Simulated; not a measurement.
# Stack of 2H-CrOSe under HfSi2N4, upper layer turned by 180° in a perpendicular field, part 2 of 3

What dipole does a perpendicular field induce in the stack of 2H-CrOSe under HfSi2N4, upper layer turned by 180°? A positive field points along +c.

Plane-wave DFT, PBE-D4, built-in PAW (the session's first sound run).

So far. Step 2 (Relaxation): The lattice constant a goes from 2.923 to 2.995 Å.

### 3. Atoms held, field 0

A sawtooth potential applies the field, turning back in the middle of the vacuum. With the dipole correction the typed value is the field outside the slab. The induced dipole is small, so the SCF threshold is tight.

The cell differs from the one that the last finished run ended in (c 50.303 → 30.678 Å).

Contents of input.yaml:

```yaml
crystal:
  lattice:
    - [2.994648291, 0.0, 0.0]
    - [-1.4973241455, 2.5934414954, 0.0]
    - [0.0, 0.0, 30.6777436368]
  atoms:
    - { symbol: Se, position: [0.3333333333, 0.6666666667, 0.2933722932] }
    - { symbol: Cr, position: [0.0, 0.0, 0.3489732063] }
    - { symbol: O, position: [0.3333333333, 0.6666666667, 0.3798813744] }
    - { symbol: "N", position: [0.3333333333, 0.6666666667, 0.4797905276] }
    - { symbol: Si, position: [0.0, 0.0, 0.4955241188] }
    - { symbol: "N", position: [0.0, 0.0, 0.5521921085] }
    - { symbol: Hf, position: [0.3333333333, 0.6666666667, 0.5931140674] }
    - { symbol: "N", position: [0.0, 0.0, 0.6340540153] }
    - { symbol: Si, position: [0.0, 0.0, 0.6907209192] }
    - { symbol: "N", position: [0.3333333333, 0.6666666667, 0.7066277068] }
kpoints:
  mp_grid: { grid: [18, 18, 1] }
  band_path:
    path: [[0, 0, 0], [0.5, 0, 0], [0.33333333, 0.33333333, 0], [0, 0, 0]]
    npoints: 16
hamiltonian:
  xc: pbe
  dispersion: d4
scf:
  occupations: { method: fermi_dirac, width: 0.02585 }
  convergence: { dr2_threshold: 1.0e-10 }
efield:
  axis: 3
  dipole_correction: true
  ramp_position: 0.97
  ramp_width: 0.06
  amplitude: 0
output:
  dos: { projected: true, e_range: [-6, 5] }
  bader: true
  write_potential: true
  write_density: true
  volumetric_format: npy
  elf: true
```

Run with:

```console
> dft run input.yaml --threads 4 --pin off --max-ram 6144MiB --backend cpu --events-out ev --progress --plain --runs-dir out
```

Numbers of over 12 decimals in the logs are rounded to 6 here.

Output:

```text
[...]
Crystal: 10 atoms, lattice volume = 238.257 Å³
Basis set: ecut = 420 eV, 4495 PW (Γ)
Bands: 55, of which v1, the nominal top of the filled ones, is band 45 counted from 1 (44 counted from 0)
Symmetry: 6 space group operations
[...]
k-points: 37 of 324 (time reversal used)
[...]
SCF iter   1: F=—  HF=-27953.049481 eV  |F-HF|=—  |Δ(HF+E_count)|=         —  Δρ=6.70e-3  dr2=1.62e-1  ethr=1.77e-3  p=-0.044 e·Å  D=-3.34e-2 V/Å  ΔV_dip=1.03 eV  dr2_dipole=8.22e-4  V_vac-E_F(+/−)=4.85/3.82 eV  ⟨swp⟩=9.6  Hψ=9779  notcnv=0  defer=7
efield: sawtooth ramp at fractional position 0.9700 (set: `efield.ramp_position`, or a place that a band, a saddle search or an elastic batch's reference lends), width 0.0600; the density the first Hamiltonian is built on has a dipole p = -0.044 e·Å; the dipole correction subtracts the counter field D = -3.34e-2 V/Å, which shifts the + side's vacuum level by +1.03 eV against the − side's; the planar-averaged density in the ramp window peaks in size at 3.2e-5 e/Å³
[...]
SCF iter   2: F=—  HF=-27953.337196 eV  |F-HF|=—  |Δ(HF+E_count)|=   2.88e-1  Δρ=2.12e-2  dr2=7.16e0  ethr=1.80e-4  p=-0.143 e·Å  D=-1.09e-1 V/Å  ΔV_dip=3.34 eV  dr2_dipole=3.31e0  V_vac-E_F(+/−)=7.59/4.24 eV  ⟨swp⟩=4.2  Hψ=4696  notcnv=0  defer=138  recentre
[...]
SCF iter  17: F=-27953.024236 eV  HF=-27953.024236 eV  |F-HF|=1.11e-9  |Δ(HF+E_count)|=   5.25e-9  Δρ=2.37e-7  dr2=8.58e-11  ethr=1.00e-12  p=-0.084 e·Å  D=-6.37e-2 V/Å  ΔV_dip=1.95 eV  dr2_dipole=1.03e-12  V_vac-E_F(+/−)=6.11/4.16 eV  ⟨swp⟩=16.1  Hψ=8858  notcnv=0
[...]
SCF 1 converged in 17 iterations: F = -27953.024236 eV  dr2 = 8.58e-11
[...]
NSCF: frozen V_eff on 49 k-points
efield: sawtooth ramp at fractional position 0.9700 (kept from the solve that this one continues, or follows in the run), width 0.0600; the density the first Hamiltonian is built on has a dipole p = -0.084 e·Å; the dipole correction subtracts the counter field D = -6.37e-2 V/Å, which shifts the + side's vacuum level by +1.95 eV against the − side's; the planar-averaged density in the ramp window peaks in size at 7.1e-6 e/Å³
[...]
SCF converged after 17 iterations
Free energy (F): -27953.024236 eV
[...]
Internal energy: -27953.019541 eV  (E = F + TS)
E sigma→0 (E₀):  -27953.021888 eV
Entropy (-TS):   -0.004695 eV (-0.469 meV/atom)
Fermi energy:    3.394801 eV
Dipole field:    D = -0.063719 V/Å  (p = -0.083898 e·Å, saw-weighted, corrected)
Work function:   Φ+ = 6.1102 eV   Φ− = 4.1555 eV
Levels:          The Fermi level and band energies are counted from a zero that moves with the ramp; work functions are not
[...]
--- Band table (eV; the first three rows and the last of 37) ---
  k-point 0: bands = [... 41 lower, 2.1569, 2.3798, 2.3798, 3.7700, 4.9105, 4.9105, 5.7464, 6.0928, ... 6 higher]
  k-point 1: bands = [... 41 lower, 2.1321, 2.3245, 2.3893, 3.7175, 4.8761, 4.9227, 5.7780, 5.7972, ... 6 higher]
  k-point 2: bands = [... 41 lower, 2.0274, 2.1706, 2.3830, 3.5490, 4.7442, 4.9327, 5.2037, 5.7411, ... 6 higher]
  k-point 36: bands = [... 41 lower, 1.0761, 2.2731, 2.3275, 3.1499, 3.2883, 4.4614, 4.7117, 5.3729, ... 6 higher]
--- Bader charges: 10 sites ---
  site symbol  charge [e]  shift [e]
     0     Se     -0.3904     0.0011
     1     Cr      1.3520     0.0002
     2      O     -0.9749     0.0009
     3      N     -2.2585     0.0099
     4     Si      3.0590     0.0132
     5      N     -1.8981     0.0005
     6     Hf      2.2217     0.0056
     7      N     -1.8987     0.0005
     8     Si      3.0577     0.0132
     9      N     -2.2698     0.0099
  estimated error of the sums over rays = 5.2e-4 e
```

Elapsed: 83 s, on 4 threads of AMD EPYC 7R43, shared host; peak memory 1 GiB; 5.2 min of CPU time.

This step gave:

```
energy at zero smearing        : -27953.0219 eV
work function, upper face      : 6.110 eV
work function, lower face      : 4.155 eV
dipole along the normal        : -0.08390 e·Å
step between the vacuum levels : 1.955 eV
```

Running mean over a fixed 2.7 Å (it still follows the layers) of the planar mean; the ramp of the sawtooth is left out. The electron's electrostatic potential energy less the Fermi level by z:

```tsv
z (Å)	electron's electrostatic potential energy less the Fermi level (eV)
4	4.16
5	4.15
6	4.10
7	2.95
8	-1.24
9	-5.38
10	-9.24
11	-7.98
12	-2.65
13	2.48
14	-3.39
15	-7.36
16	-8.48
17	-7.33
18	-10.5
19	-8.67
20	-7.23
21	-8.18
22	-5.77
23	2.13
24	5.93
25	6.10
26	6.11
27	6.11
```

The density of states has structure finer than the step of the table below, so its rows give means over 0.25 eV, whole bins alone (the curve runs from -6 to 1.99 eV). Peaks (eV: height): -4.680: 18.5, -4.570: 14.3, -4.460: 15.4, -4.370: 15.3, -1.120: 12.7, 1.390: 12.2, 1.470: 20.3.

Density of states against energy, zero at the Fermi level; means over each step:

energy (eV), density of states (states/eV a cell) and a bar:
```
    -5.75        7.7 ###################
    -5.50        5.8 #############
    -5.25        4.0 #########
    -5.00        7.4 ##################
    -4.75        9.1 #######################
    -4.50       11.4 #############################
    -4.25        7.6 ##################
    -4.00        3.7 ########
    -3.75        3.4 #######
    -3.50        4.2 #########
    -3.25        3.6 ########
    -3.00        2.9 ######
    -2.75        5.0 ###########
    -2.50        5.8 #############
    -2.25        5.8 ##############
    -2.00        6.9 #################
    -1.75        4.9 ###########
    -1.50        4.3 #########
    -1.25        7.4 ##################
    -1.00        7.8 ###################
    -0.75        4.6 ##########
    -0.50        1.6 ##
    -0.25        0.9 
     0.00        1.8 ###
     0.25        3.3 #######
     0.50        3.8 ########
     0.75        3.7 ########
     1.00        1.5 ##
     1.25        2.8 #####
     1.50       11.8 ##############################
     1.75        2.8 #####
```

Projected DOS per atom over height of the atomic layer and energy from the Fermi level. Layers: Se Cr O N Si N Hf N Si N from below.

Ten even steps from '_' (0.00 states/eV) to '@' (3.86 states/eV), each cell a mean:
```
..--________::______
..@@--______**______
__..________________
..**________________
..**________________
__--________________
____________________
__++..____..________
__--__--__==..==__--
__..__..__::..::__..
..::__..__::..::__..
::::__..__::..::__..
--::..____..__..____
::....____..__..____
..____..__________..
..____..__......__..
..____..__..__..__..
....++--..--::--..--
..::**..__::..::__..
....--..__......__..
....--..__..__..__..
..::==..__..______..
```
Columns: height of the atomic layer (Å) from 9 to 21.7 (not evenly spaced); rows upwards: energy from the Fermi level (eV) from -5.96 to 1.96.

Electronic bands along the path, in eV, zero at the Fermi level:

```tsv
point	band 42	band 43	band 44	band 45	band 46	band 47	band 48	band 49
Γ	-1.24	-1.01	-1.01	0.38	1.52	1.52	2.35	2.70
halfway	-1.83	-1.47	-1.17	-0.60	0.54	1.17	1.48	1.58
M	-1.39	-1.33	-0.80	-0.73	0.21	0.46	1.33	1.63
halfway	-1.85	-1.12	-0.87	-0.63	0.03	0.80	1.61	1.64
K	-2.32	-1.12	-1.07	-0.24	-0.11	1.07	1.32	1.98
halfway	-1.39	-1.38	-1.14	-0.71	0.41	0.86	1.41	1.49
Γ	-1.24	-1.01	-1.01	0.38	1.52	1.52	2.35	2.70
```

Electrostatic potential energy in the ca plane at fractional y = 0.667, with atoms of Se and O and N and Hf within 0.2 Å of it. With pseudopotentials it is smooth inside the atoms' cores, unlike the true potential.

Ten even steps from '0' (-37 eV) to '9' (9 eV), each cell a mean:
```
99999999988887656899999998766789888778889886
99999999988887656899999998766789888778889886
99999999876678777889999998777889986546789987
99999998644457887447999996347899873102589998
99999998556646884003999981006999851010378998
99999998557646884003999971006999851010378998
99999998645447887337999995247899863001589998
99999999865578777889999998777899886445789987
```
Columns run along c (16.0 Å, from fractional 0.17 to 0.69 of the cell; values clipped at the 3rd and 97th percentile), rows up along a (3.0 Å). Atoms in or near the plane, at fractional coordinates: Se at (0.29, 0.33), O at (0.38, 0.33), N at (0.48, 0.33), Hf at (0.59, 0.33).

Valence density in the ca plane at fractional y = 0.667, with atoms of Se and O and N and Hf within 0.2 Å of it. It is the smooth field of the valence electrons, not physical close to the nuclei.

Ten steps, logarithmic in the rise over the least value, from '0' (0 e/Å³) to '9' (27 e/Å³), each cell a mean:
```
00000000000000000001111122110000000111111222
00000000000000000001111122110000000111111222
00000000000000000112221111221000001222111112
00000000000000000135642112443100013443100113
00000000000000001259963113565310024554200015
00000000000000001259973113566310024554200015
00000000000000000136642112454200013443100013
00000000000000000112222111221000001222111112
```
Columns run along c (16.0 Å, from fractional 0.06 to 0.58 of the cell), rows up along a (3.0 Å). Atoms in or near the plane, at fractional coordinates: Se at (0.29, 0.33), O at (0.38, 0.33), N at (0.48, 0.33).

ELF in the ca plane at fractional y = 0.667, with atoms of Se and O and N and Hf within 0.2 Å of it. It is the smooth field of the valence electrons, not physical close to the nuclei.

Ten even steps from '0' (0.01) to '9' (0.89), each cell a mean:
```
00012344211101100001244323678621268753234321
00012333211101100001234323678621368753234321
02467777621135531014678732455323235532478764
25899878741488873028988851121378731211688898
47999525742685894039944861001699950002784599
47999525742675894039944861001699950002783599
25899867741488983038988851111488731111688898
02477877631146641015788731354233225531478875
```
Columns run along c (16.0 Å, from fractional 0.23 to 0.75 of the cell), rows up along a (3.0 Å). Atoms in or near the plane, at fractional coordinates: Se at (0.29, 0.33), O at (0.38, 0.33), N at (0.48, 0.33), Hf at (0.59, 0.33), N at (0.71, 0.33).

The work function of the upper face is 6.11 eV.

### 4. Atoms held, field 0.1 V/Å

Edit input.yaml of step 3 so:

```diff
@@ -32,6 +32,4 @@
   ramp_width: 0.06
-  amplitude: 0
+  amplitude: 0.1
 output:
-  dos: { projected: true, e_range: [-6, 5] }
-  bader: true
   write_potential: true
@@ -39,2 +37 @@
   volumetric_format: npy
-  elf: true
```

Output:

```text
[...]
Crystal: 10 atoms, lattice volume = 238.257 Å³
Basis set: ecut = 420 eV, 4495 PW (Γ)
Bands: 55, of which v1, the nominal top of the filled ones, is band 45 counted from 1 (44 counted from 0)
Symmetry: 6 space group operations
[...]
k-points: 37 of 324 (time reversal used)
[...]
k-point 0: bands = [... 41 lower, 2.1974, 2.4203, 2.4203, 3.6784, 4.8149, 4.8149, 5.7874, 5.9917, ... 6 higher]
  k-point 1: bands = [... 41 lower, 2.1725, 2.3650, 2.4298, 3.6255, 4.7807, 4.8271, 5.6829, 5.8310, ... 6 higher]
  k-point 2: bands = [... 41 lower, 2.0677, 2.2111, 2.4235, 3.4563, 4.6471, 4.8369, 5.1043, 5.7759, ... 6 higher]
  k-point 36: bands = [... 41 lower, 0.9833, 2.1759, 2.3685, 3.1917, 3.1919, 4.3617, 4.6157, 5.2720, ... 6 higher]
[key lines of the parts left out:]
SCF converged after 21 iterations
Free energy (F): -27953.018631 eV
Fermi energy:    3.299378 eV
Dipole field:    D = -0.021142 V/Å  (p = -0.027837 e·Å, saw-weighted, corrected)
```

Elapsed: 90 s, on 4 threads; peak memory 1 GiB.

The dipole is -0.0278 e·Å, 0.0561 e·Å from its value without field.

### 5. Single point, field -0.1 V/Å

Edit input.yaml of step 4 so:

```diff
@@ -32,3 +32,3 @@
   ramp_width: 0.06
-  amplitude: 0.1
+  amplitude: -0.1
 output:
```

Output:

```text
[...]
Crystal: 10 atoms, lattice volume = 238.257 Å³
Basis set: ecut = 420 eV, 4495 PW (Γ)
Bands: 55, of which v1, the nominal top of the filled ones, is band 45 counted from 1 (44 counted from 0)
Symmetry: 6 space group operations
[...]
k-points: 37 of 324 (time reversal used)
[...]
k-point 0: bands = [... 41 lower, 2.1097, 2.3304, 2.3304, 3.8725, 5.0173, 5.0173, 5.6962, 6.2053, ... 6 higher]
  k-point 1: bands = [... 41 lower, 2.0851, 2.2751, 2.3402, 3.8203, 4.9826, 5.0296, 5.7389, 5.8996, ... 6 higher]
  k-point 2: bands = [... 41 lower, 1.9802, 2.1212, 2.3345, 3.6526, 4.8524, 5.0396, 5.3143, 5.6916, ... 6 higher]
  k-point 36: bands = [... 41 lower, 1.1801, 2.2773, 2.3817, 3.1020, 3.3961, 4.5724, 4.8190, 5.4138, ... 6 higher]
[key lines of the parts left out:]
SCF converged after 23 iterations
Free energy (F): -27953.035384 eV
Fermi energy:    3.501731 eV
Dipole field:    D = -0.105570 V/Å  (p = -0.139003 e·Å, saw-weighted, corrected)
```

It took 90 s on 4 threads; peak memory 1 GiB; 5.7 min of CPU time.

The dipole is -0.139 e·Å, -0.0551 e·Å from its value without field.

### 6. Single point, field 0.5 V/Å

Edit input.yaml of step 5 so:

```diff
@@ -32,3 +32,3 @@
   ramp_width: 0.06
-  amplitude: -0.1
+  amplitude: 0.5
 output:
```

Output:

```text
[...]
Crystal: 10 atoms, lattice volume = 238.257 Å³
Basis set: ecut = 420 eV, 4495 PW (Γ)
Bands: 55, of which v1, the nominal top of the filled ones, is band 45 counted from 1 (44 counted from 0)
Symmetry: 6 space group operations
[...]
k-points: 37 of 324 (time reversal used)
[...]
k-point 0: bands = [... 41 lower, 2.1984, 2.3906, 2.3906, 3.5623, 4.6951, 4.6951, 5.3973, 5.7710, ... 6 higher]
  k-point 1: bands = [... 41 lower, 2.1680, 2.3355, 2.4060, 3.5092, 4.6605, 4.7073, 5.4344, 5.5828, ... 6 higher]
  k-point 2: bands = [... 41 lower, 2.0567, 2.1823, 2.4077, 3.3389, 4.5199, 4.7168, 4.9680, 5.6394, ... 6 higher]
  k-point 36: bands = [... 41 lower, 0.8535, 2.0521, 2.3649, 3.0723, 3.1895, 4.2294, 4.4944, 5.1347, ... 6 higher]
[key lines of the parts left out:]
SCF converged after 41 iterations
Free energy (F): -27953.056289 eV
Fermi energy:    3.185986 eV
Dipole field:    D = 0.165889 V/Å  (p = 0.218424 e·Å, saw-weighted, corrected)
```

It took 2 min on 4 threads; peak memory 1 GiB; 7.1 min of CPU time.

The dipole is 0.218 e·Å, 0.302 e·Å from its value without field.

### 7. Atoms held, field -0.3 V/Å

Edit input.yaml of step 6 so:

```diff
@@ -32,4 +32,6 @@
   ramp_width: 0.06
-  amplitude: 0.5
+  amplitude: -0.3
 output:
+  dos: { projected: true, e_range: [-6, 5] }
+  bader: true
   write_potential: true
@@ -37 +39,2 @@
   volumetric_format: npy
+  elf: true
```

Output:

```text
[...]
Crystal: 10 atoms, lattice volume = 238.257 Å³
Basis set: ecut = 420 eV, 4495 PW (Γ)
Bands: 55, of which v1, the nominal top of the filled ones, is band 45 counted from 1 (44 counted from 0)
Symmetry: 6 space group operations
[...]
k-points: 37 of 324 (time reversal used)
[...]
--- Bader charges: 10 sites ---
  site symbol  charge [e]  shift [e]
     0     Se     -0.3775     0.0011
     1     Cr      1.3503     0.0002
     2      O     -0.9821     0.0009
     3      N     -2.2554     0.0099
     4     Si      3.0598     0.0132
     5      N     -1.8955     0.0005
     6     Hf      2.2215     0.0056
     7      N     -1.9016     0.0005
     8     Si      3.0568     0.0132
     9      N     -2.2764     0.0099
  estimated error of the sums over rays = 5.3e-4 e
[key lines of the parts left out:]
SCF converged after 27 iterations
Free energy (F): -27953.074126 eV
Fermi energy:    3.726471 eV
Dipole field:    D = -0.188532 V/Å  (p = -0.248239 e·Å, saw-weighted, corrected)
```

Wall time 2.2 min (4 threads); peak memory 1 GiB; 8.3 min of CPU time.

The dipole is -0.248 e·Å, -0.164 e·Å from its value without field.

### 8. Response, atoms held

This step: plane-wave DFT, PBE-D4, built-in PAW; response to a field along the normal, atoms held.

The dipoles give the slope, and the difference of two potentials shows where the field is screened.

Numbers from this step:

```
equivalent conductor thickness p/(ε₀AE) : 12.95 Å
distance between the outer atoms        : 12.68 Å
```

Table of dipole of the cell by applied field:

```tsv
applied field (V/Å)	dipole of the cell (e·Å)
-0.300	-0.248
-0.100	-0.139
0.000	-0.0839
0.100	-0.0278
0.500	0.218
```

Local field over the applied field, running mean. From the potentials at -0.1 and 0.1 V/Å; running mean over 2.5 Å. Table of local field over applied field by z:

z (Å), local field over applied field and a bar:
```
      4.5      0.998 ##############################
      5.0      0.995 ##############################
      5.5      0.984 ##############################
      6.0      0.956 #############################
      6.5      0.889 ###########################
      7.0      0.763 #######################
      7.5      0.595 ##################
      8.0      0.416 ############
      8.5      0.240 #######
      9.0      0.110 ###
      9.5      0.050 #
     10.0      0.026 
     10.5      0.035 
     11.0      0.086 ##
     11.5      0.174 #####
     12.0      0.267 #######
     12.5      0.356 ##########
     13.0      0.388 ###########
     13.5      0.371 ###########
     14.0      0.299 ########
     14.5      0.223 ######
     15.0      0.170 ####
     15.5      0.139 ###
     16.0      0.120 ###
     16.5      0.109 ###
     17.0      0.097 ##
     17.5      0.078 ##
     18.0      0.060 #
     18.5      0.064 #
     19.0      0.086 ##
     19.5      0.109 ###
     20.0      0.123 ###
     20.5      0.145 ####
     21.0      0.172 #####
     21.5      0.235 ######
     22.0      0.339 ##########
     22.5      0.488 ##############
     23.0      0.656 ###################
     23.5      0.812 ########################
     24.0      0.921 ############################
     24.5      0.971 #############################
     25.0      0.991 ##############################
     25.5      0.997 ##############################
     26.0      0.999 ##############################
```

The induced electron density oscillates, so the rows of the table below give means over windows of 1 Å about each position, cut where the curve ends. Its maxima inside the range that stand out by 2 % of the span (Å: e/Å³ per V/Å): 7.8: 0.00367, 10.7: 0.00168, 11.6: -5.2e-4, 13.9: 0.00248, 14.8: 9.5e-4, 16.2: 0.00112, 17.0: 0.00113, 18.7: 0.00121, 19.7: -4.3e-4, 21.0: 0.00162, 21.9: -4.2e-4. Its minima: 10.2: -0.00130, 11.2: -0.00142, 12.2: -0.00291, 14.5: 2.0e-4, 15.3: -0.00154, 16.6: 3.5e-4, 17.6: -0.00119, 19.3: -0.00122, 20.2: -0.00124, 21.6: -1.0e-3, 22.4: -0.00382.

Electrons, planar mean, per unit field. Induced electron density against z; means over each step:

```tsv
z (Å)	induced electron density (e/Å³ per V/Å)
5	2.8e-5
6	2.5e-4
7	0.00154
8	0.00297
9	8.8e-4
10	-6.2e-4
11	-1.0e-4
12	-0.00197
13	-7.4e-6
14	0.00179
15	-1.5e-4
16	3.3e-4
17	4.3e-4
18	-3.6e-4
19	1.2e-4
20	-8.5e-4
21	5.6e-4
22	-0.00181
23	-0.00250
24	-4.6e-4
25	-4.9e-5
26	-4.4e-6
```

By hand: between -0.1 and 0.1 V/Å the dipole changes by 0.1112 e·Å, a slope of 0.5558 e·Å²/V. A perfect conductor of thickness t has p = ε₀AEt, so t = 180.95 × 0.5558 / 7.766 = 12.95 Å (e/ε₀ = 180.95 V·Å, A in Å²).

The induced dipole is that of a conductor 12.95 Å thick.

[end of part 2 of 3]

[Logs are printed without paths, hosts, clocks, repeated set-up lines and the standing remarks that a program may print on its own settings, such as how far it seeks lower states.]

[Hosts, paths, dates, database ids (printed as entryN), source tags and the programs' standing remarks are cut or masked in the printed files.]

[Maps of the electrostatic potential energy from the program leave out the sawtooth potential of an applied field or a dipole correction, so their vacuum need not be flat; planar profiles and work functions include it.]

[The density of states shown here was stored with 400 of the rows of the run's finer table, so its peaks can read low, often by over a quarter, or be missed, and its means over a window can be off by a tenth or more.]
